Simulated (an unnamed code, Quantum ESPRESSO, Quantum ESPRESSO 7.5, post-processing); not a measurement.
**Ge chain with one bond drawn out by 1.0 Å: ballistic transmission**

Wanted: the transmission near the Fermi level and the conductance of this junction: Ge chain with one bond drawn out by 1.0 Å.

Main program and level: Quantum ESPRESSO 7.5; plane-wave DFT, PBE, GBRV ultrasoft pseudopotentials (cross-check by the unnamed code with PAW datasets).

This is a report of a sequence of runs, with most program output left out.

### Step 1. The structure

The cell holds 10 atoms: 10 Ge. Its edges and angles: a = 7.500 Å, b = 7.500 Å, c = 24.500 Å, α = 90.0°, β = 90.0°, γ = 90.0°. Regions: left lead, 5 atoms (5 Ge); right lead, 5 atoms (5 Ge). Vacuum lies along a and b. The structure is stacked along c, and the current runs across the ab planes.

### Step 2. Ground state

One periodic cell holds a stretch of lead, the junction and more lead; the atoms stay as built.

File scf.in:

```
&control
  prefix = 'scf'
  outdir = './out'
  pseudo_dir = './pseudo'
  calculation = 'scf'
  tprnfor = .true.
/
&system
  ibrav = 0
  nat = 10
  ntyp = 1
  ecutwfc = 34
  ecutrho = 170
  occupations = 'smearing'
  smearing = 'mv'
  degauss = 0.01
/
&electrons
  conv_thr = 1e-07
  mixing_beta = 0.25
  electron_maxstep = 120
  mixing_mode = 'local-TF'
/
ATOMIC_SPECIES
  Ge  72.6300  ge_pbe_v1.4.uspp.F.UPF
CELL_PARAMETERS angstrom
  7.50000000000000 0.00000000000000 0.00000000000000
  0.00000000000000 7.50000000000000 0.00000000000000
  0.00000000000000 0.00000000000000 24.50000000000000
ATOMIC_POSITIONS crystal
  Ge  0.500000000000 0.500000000000 0.000000000000
  Ge  0.500000000000 0.500000000000 0.095918367347
  Ge  0.500000000000 0.500000000000 0.191836734694
  Ge  0.500000000000 0.500000000000 0.287755102041
  Ge  0.500000000000 0.500000000000 0.383673469388
  Ge  0.500000000000 0.500000000000 0.520408163265
  Ge  0.500000000000 0.500000000000 0.616326530612
  Ge  0.500000000000 0.500000000000 0.712244897959
  Ge  0.500000000000 0.500000000000 0.808163265306
  Ge  0.500000000000 0.500000000000 0.904081632653
K_POINTS automatic
  1 1 3 0 0 0
```

Started as:

```sh
$ OMP_NUM_THREADS=1 mpirun -n 2 pw.x -nk 1 -in scf.in > scf.out
```

Hardware: 2 MPI ranks of Arm Neoverse N1, shared host.

This step gave:

| Property | Result |
| --- | --- |
| free energy | -29052.3754 eV |
| Fermi energy | -2.702 eV |

The run needed 14 iterations to bring the estimated error under 1e-07 Ry; the largest force on any atom, held or free, is 0.65 eV/Å.

### Step 3. The open system

prefixt takes both regions from one run: the lead from 0 to bdl, the scattering region from bdl to bds (units of alat). ikind = 1 puts the same lead on both sides. The program's T_tot counts both spins in a run without spin; the tables below give T per spin.

File cond.in:

```
&inputcond
  outdir = './out'
  prefixt = 'scf'
  tran_file = 'cond.dat'
  bdl = 0.6266666667
  bds = 3.2666666667
  ikind = 1
  ewind = 4.0
  epsproj = 1e-05
  nz1 = 7
  energy0 = 2.0
  denergy = -0.1
/
1
  0.00000000 0.00000000 1.00000000
41
```

Started as:

```sh
$ OMP_NUM_THREADS=1 mpirun -n 2 pwcond.x -in cond.in > cond.out
```

Hardware: 2 MPI ranks.

Numbers from this step:

| Quantity | Value |
| --- | --- |
| lead channels at the Fermi level, one spin | 3 |
| transmission at the Fermi level, one spin | 1.322 |
| conductance | 1.322 G₀ |

Per spin. Open channels against energy, zero at the Fermi level:

```
energy (eV)  open channels
      -2.00              1
      -1.80              1
      -1.60              1
      -1.40              1
      -1.20              1
      -1.00              3
      -0.90              3
      -0.70              3
      -0.50              3
      -0.30              3
      -0.10              3
       0.00              3
       0.10              3
       0.30              3
       0.50              3
       0.70              3
       0.90              3
       1.00              3
       1.20              3
       1.40              3
       1.60              3
       1.80              3
       2.00              3
```

Per spin. Transmission against energy, zero at the Fermi level:

energy (eV), transmission and a bar from the least value:
```
    -2.00       0.39 
    -1.80       0.40 
    -1.60       0.41 #
    -1.40       0.43 #
    -1.20       0.44 ##
    -1.00       0.52 ####
    -0.90       0.57 #####
    -0.70       0.69 #########
    -0.50       0.83 #############
    -0.30       0.99 #################
    -0.10       1.21 #######################
     0.00       1.32 ###########################
     0.10       1.41 #############################
     0.20       1.44 ##############################
     0.30       1.42 #############################
     0.50       1.25 #########################
     0.70       1.16 ######################
     0.90       1.07 ###################
     1.00       1.05 ###################
     1.20       1.04 ###################
     1.40       1.07 ####################
     1.60       1.12 #####################
     1.80       1.17 ######################
     2.00       1.21 #######################
```

At no point does T exceed the number of channels. That doesn't clear the run: at some energies its lead has fewer channels than the second code's.

### Step 4. Transmission with pwcond.x, with ewind = 1.0

A sensitivity test on the input.

cond.w.in is the input of step 3 with these lines changed:

```diff
@@ -3,3 +3,3 @@
   prefixt = 'scf'
-  tran_file = 'cond.dat'
+  tran_file = 'cond.w.dat'
   bdl = 0.6266666667
@@ -7,3 +7,3 @@
   ikind = 1
-  ewind = 4.0
+  ewind = 1.0
   epsproj = 1e-05
```

Started as:

```sh
$ OMP_NUM_THREADS=1 mpirun -n 2 pwcond.x -in cond.w.in > cond.w.out
```

The changed values were drawn from a wide range, not chosen for quality; the comparison shows what they did here together.

Beside the run it was changed from:

```
                                  quantity  this run  unchanged run  difference
 transmission at the Fermi level, one spin     1.321          1.322     -5.9e-4
lead channels at the Fermi level, one spin         3              3           0
```

Over all energies T moves by up to 9.3e-4, at 0.5 eV.

The physical values in this table stay within 0.05 %.

### Step 5. The same in the unnamed code

A second code with its own PAW datasets, on the same atoms.

Level of this step: plane-wave DFT, PBE, unnamed-code PAW (unnamed code).

File input.yaml:

```yaml
crystal:
  lattice:
    - [7.5, 0.0, 0.0]
    - [0.0, 7.5, 0.0]
    - [0.0, 0.0, 24.5]
  atoms:
    - { symbol: Ge, position: [0.5, 0.5, 0.0] }
    - { symbol: Ge, position: [0.5, 0.5, 0.0959183673] }
    - { symbol: Ge, position: [0.5, 0.5, 0.1918367347] }
    - { symbol: Ge, position: [0.5, 0.5, 0.287755102] }
    - { symbol: Ge, position: [0.5, 0.5, 0.3836734694] }
    - { symbol: Ge, position: [0.5, 0.5, 0.5204081633] }
    - { symbol: Ge, position: [0.5, 0.5, 0.6163265306] }
    - { symbol: Ge, position: [0.5, 0.5, 0.712244898] }
    - { symbol: Ge, position: [0.5, 0.5, 0.8081632653] }
    - { symbol: Ge, position: [0.5, 0.5, 0.9040816327] }
kpoints:
  mp_grid: { grid: [1, 1, 4] }
hamiltonian:
  xc: pbe
scf:
  occupations: { method: fermi_dirac, width: 0.1 }
  convergence: { dr2_threshold: 1.0e-08 }
output:
  transmission:
    leads: [[0, 1]]
    e_range: [-2.0, 2.0]
    de: 0.05
    kmesh: [1, 1]
    reduced_basis: true
  write_potential: true
  write_density: true
  volumetric_format: npy
  elf: true
```

Started as:

```sh
$ dft run input.yaml --threads 2 --pin off --max-ram 4096MiB --backend cpu --events-out ev --progress --plain --runs-dir out
```

The job ended after 75 s (2 threads; peak memory 1.7 GiB; 2.4 min of CPU time).

Read from the output:

| Property | Result |
| --- | --- |
| free energy | -42933.9959 eV |
| energy at zero smearing | -42933.8445 eV |
| smearing term TS | 0.3029 eV |
| Fermi energy | -2.632 eV |
| symmetry operations | 16 |
| transmission at the Fermi level, one spin | 1.304 |
| step of the lead's Hamiltonian over a period | 63.2 meV |

Per spin. Transmission against energy, zero at the Fermi level:

energy (eV), transmission and a bar from the least value:
```
    -2.00       0.38 
    -1.85       0.40 
    -1.70       0.41 #
    -1.60       0.42 #
    -1.45       0.43 #
    -1.30       0.44 ##
    -1.15       0.45 ##
    -1.05       0.50 ####
    -0.90       0.62 ########
    -0.75       0.69 ##########
    -0.60       0.78 #############
    -0.50       0.86 ################
    -0.35       1.03 #####################
    -0.20       1.20 ###########################
    -0.05       1.29 ##############################
     0.00       1.30 ##############################
     0.05       1.30 ##############################
     0.20       1.26 #############################
     0.35       1.19 ##########################
     0.50       1.13 ########################
     0.60       1.10 #######################
     0.75       1.07 ######################
     0.90       1.05 ######################
     1.05       1.05 ######################
     1.15       1.06 ######################
     1.30       1.08 #######################
     1.45       1.10 #######################
     1.60       1.13 ########################
     1.70       1.15 #########################
     1.85       1.18 ##########################
     2.00       1.21 ###########################
```

Per spin. Table of open channels by energy, zero at the Fermi level:

energy (eV), open channels and a bar from the least value:
```
    -2.00       1.00 
    -1.85       1.00 
    -1.70       1.00 
    -1.60       1.00 
    -1.45       1.00 
    -1.30       1.00 
    -1.15       3.00 ##############################
    -1.05       3.00 ##############################
    -0.90       3.00 ##############################
    -0.75       3.00 ##############################
    -0.60       3.00 ##############################
    -0.50       3.00 ##############################
    -0.35       3.00 ##############################
    -0.20       3.00 ##############################
    -0.05       3.00 ##############################
     0.00       3.00 ##############################
     0.05       3.00 ##############################
     0.20       3.00 ##############################
     0.35       3.00 ##############################
     0.50       3.00 ##############################
     0.60       3.00 ##############################
     0.75       3.00 ##############################
     0.90       3.00 ##############################
     1.05       3.00 ##############################
     1.15       3.00 ##############################
     1.30       3.00 ##############################
     1.45       3.00 ##############################
     1.60       3.00 ##############################
     1.70       3.00 ##############################
     1.85       3.00 ##############################
     2.00       3.00 ##############################
```

Electrostatic potential energy in the ca plane at fractional y = 0.500, with atoms of Ge within 0.2 Å of it. With pseudopotentials it is smooth inside the atoms' cores, unlike the true potential.

Values in eV, 11 rows by 16 columns, each cell a mean:
```
  2   2   2   2   2   2   2   2   2   2   2   2   2   2   2   2
  2   2   2   2   2   2   2   2   2   2   2   2   2   2   2   2
  2   1   2   1   1   2   2   2   2   1   2   2   2   2   2   2
 -2  -3   1  -1  -4   0  -3  -1  -2  -3  -1  -4   0  -3  -1  -2
-19 -26  -2 -10 -30 -10 -27 -16 -20 -25 -12 -30 -10 -28 -16 -20
-29 -35  -4 -16 -40 -18 -37 -25 -29 -35 -20 -39 -17 -38 -25 -29
-13 -18  -1  -6 -22  -6 -19 -11 -13 -18  -8 -21  -6 -20 -11 -13
  0  -1   1   0  -1   1   0   0   0  -1   0  -1   1  -1   0   0
  2   1   2   2   2   2   2   2   2   2   2   2   2   2   2   2
  2   2   2   2   2   2   2   2   2   2   2   2   2   2   2   2
  2   2   2   2   2   2   2   2   2   2   2   2   2   2   2   2
```
Columns run along c (16.0 Å, from fractional 0.35 to 1.00 of the cell; values clipped at the 3rd and 97th percentile), rows up along a (7.5 Å). Atoms in or near the plane, at fractional coordinates: Ge at (0.00, 0.50), Ge at (0.38, 0.50), Ge at (0.52, 0.50), Ge at (0.62, 0.50), Ge at (0.71, 0.50), Ge at (0.81, 0.50), Ge at (0.90, 0.50).

Valence density in the ca plane at fractional y = 0.500, with atoms of Ge within 0.2 Å of it. It is the smooth field of the valence electrons, not physical close to the nuclei.

Ten steps, logarithmic in the rise over the least value, from '0' (0 e/Å³) to '9' (42 e/Å³), each cell a mean:
```
00000000000000000000000000000000000000000000
00000000000000000000000000000000000000000000
00000000000000000000000000000000000000000000
00000000000000000000000000000000000000000000
00000000000000000000000000000000000000000000
00000000000000000000000000000000000000000000
00000000000000000000000000000000000000000000
01121000001121101121101122110112110112110011
12553100012563112464211355311246421136521125
14995100014896212698312499521379731259841138
13784100013785212586311478411268621248731137
11332100001332111232111233211123211123311113
00110000000110000111000011000011100001100001
00000000000000000000000000000000000000000000
00000000000000000000000000000000000000000000
00000000000000000000000000000000000000000000
00000000000000000000000000000000000000000000
00000000000000000000000000000000000000000000
00000000000000000000000000000000000000000000
00000000000000000000000000000000000000000000
```
Columns run along c (16.0 Å, from fractional 0.35 to 1.00 of the cell), rows up along a (7.5 Å). Atoms in or near the plane, at fractional coordinates: Ge at (0.00, 0.50), Ge at (0.38, 0.50), Ge at (0.52, 0.50), Ge at (0.62, 0.50), Ge at (0.71, 0.50), Ge at (0.81, 0.50), Ge at (0.90, 0.50).

The unnamed code finds T = 1.30 against pwcond's 1.32.

### Step 6. All levels side by side

All levels:

```
                   step  T at the Fermi level (per spin)  conductance (G0)  r.m.s. T(E) from the first  CPU time of the step (s)  peak memory (GiB)
                unnamed                            1.304                 -                           0                     145.7              1.731
                 pwcond                            1.322             1.322                      0.1107                         -                  -
pwcond, changed setting                            1.321             1.321                      0.1109                         -                  -
```

Per spin. Table of transmission by energy, zero at the Fermi level:

```
energy (eV)  unnamed  pwcond  pwcond, changed setting
      -2.00   0.385   0.386                    0.386
      -1.90   0.393   0.393                    0.393
      -1.80   0.401   0.399                    0.399
      -1.70   0.409   0.406                    0.406
      -1.60   0.417   0.413                    0.413
      -1.50   0.425   0.420                    0.420
      -1.40   0.432   0.427                    0.427
      -1.20   0.446   0.440                    0.441
      -1.10   0.469   0.449                    0.448
      -1.00   0.542   0.517                    0.517
      -0.90   0.618   0.569                    0.569
      -0.80   0.668   0.628                    0.627
      -0.70   0.715   0.695                    0.694
      -0.60   0.777   0.763                    0.763
      -0.50   0.863   0.831                    0.831
      -0.40   0.971   0.903                    0.903
      -0.30    1.09   0.988                    0.987
      -0.20    1.20    1.09                     1.09
      -0.10    1.27    1.21                     1.20
       0.00    1.30    1.32                     1.32
       0.10    1.30    1.41                     1.41
       0.20    1.26    1.44                     1.44
       0.30    1.22    1.42                     1.42
       0.40    1.17    1.34                     1.34
       0.50    1.13    1.25                     1.25
       0.60    1.10   0.527                    0.527
       0.70    1.08    1.16                     1.16
       0.80    1.06    1.10                     1.10
       0.90    1.05    1.07                     1.07
       1.00    1.05    1.05                     1.05
       1.10    1.06    1.04                     1.04
       1.20    1.07    1.04                     1.04
       1.40    1.09    1.07                     1.07
       1.50    1.11    1.10                     1.10
       1.60    1.13    1.12                     1.12
       1.70    1.15    1.15                     1.15
       1.80    1.17    1.17                     1.17
       1.90    1.19    1.19                     1.19
       2.00    1.21    1.21                     1.21
```

### Step 7. By hand

G = 1.32 × 77.48 µS = 102 µS a cell, a resistance of 9.77 kΩ.

### Step 8. Outcome

| Quantity | Value |
| --- | --- |
| conductance from T at the Fermi level, a cell (G₀ = 2e²/h) | 1.32 G₀ |
| lead channels per spin | 3.00 |
| the same conductance by the unnamed code | 1.30 G₀ |

What this shows: The junction conducts 1.32 G₀ a cell at the Fermi level (PBE, GBRV ultrasoft). At the Fermi level the junction passes 44 % of what the leads offer. At the Fermi level pwcond and the unnamed code differ by 1.3 %, a close match. The unnamed code finds a step of 63 meV across the lead's period inside the junction cell: the lead is too short to be bulk-like, which bears on both codes. Over -2 to 2 eV, T lies between 0.39 and 1.4 per spin. pwcond's lead, cut out of the junction cell, has fewer channels than the unnamed code's near 0.6 eV, so its T is in doubt there. The geometry is as built, not relaxed, and the leads are short.

[Logs are printed without paths, hosts, clocks, repeated set-up lines and the standing remarks that a program may print on its own settings, such as how far it seeks lower states.]

[Hosts, paths, dates, database ids (printed as entryN), source tags and the programs' standing remarks are cut or masked in the printed files.]

[Maps of the electrostatic potential energy from the unnamed code leave out the sawtooth potential of an applied field or a dipole correction, so their vacuum need not be flat; planar profiles and work functions include it.]
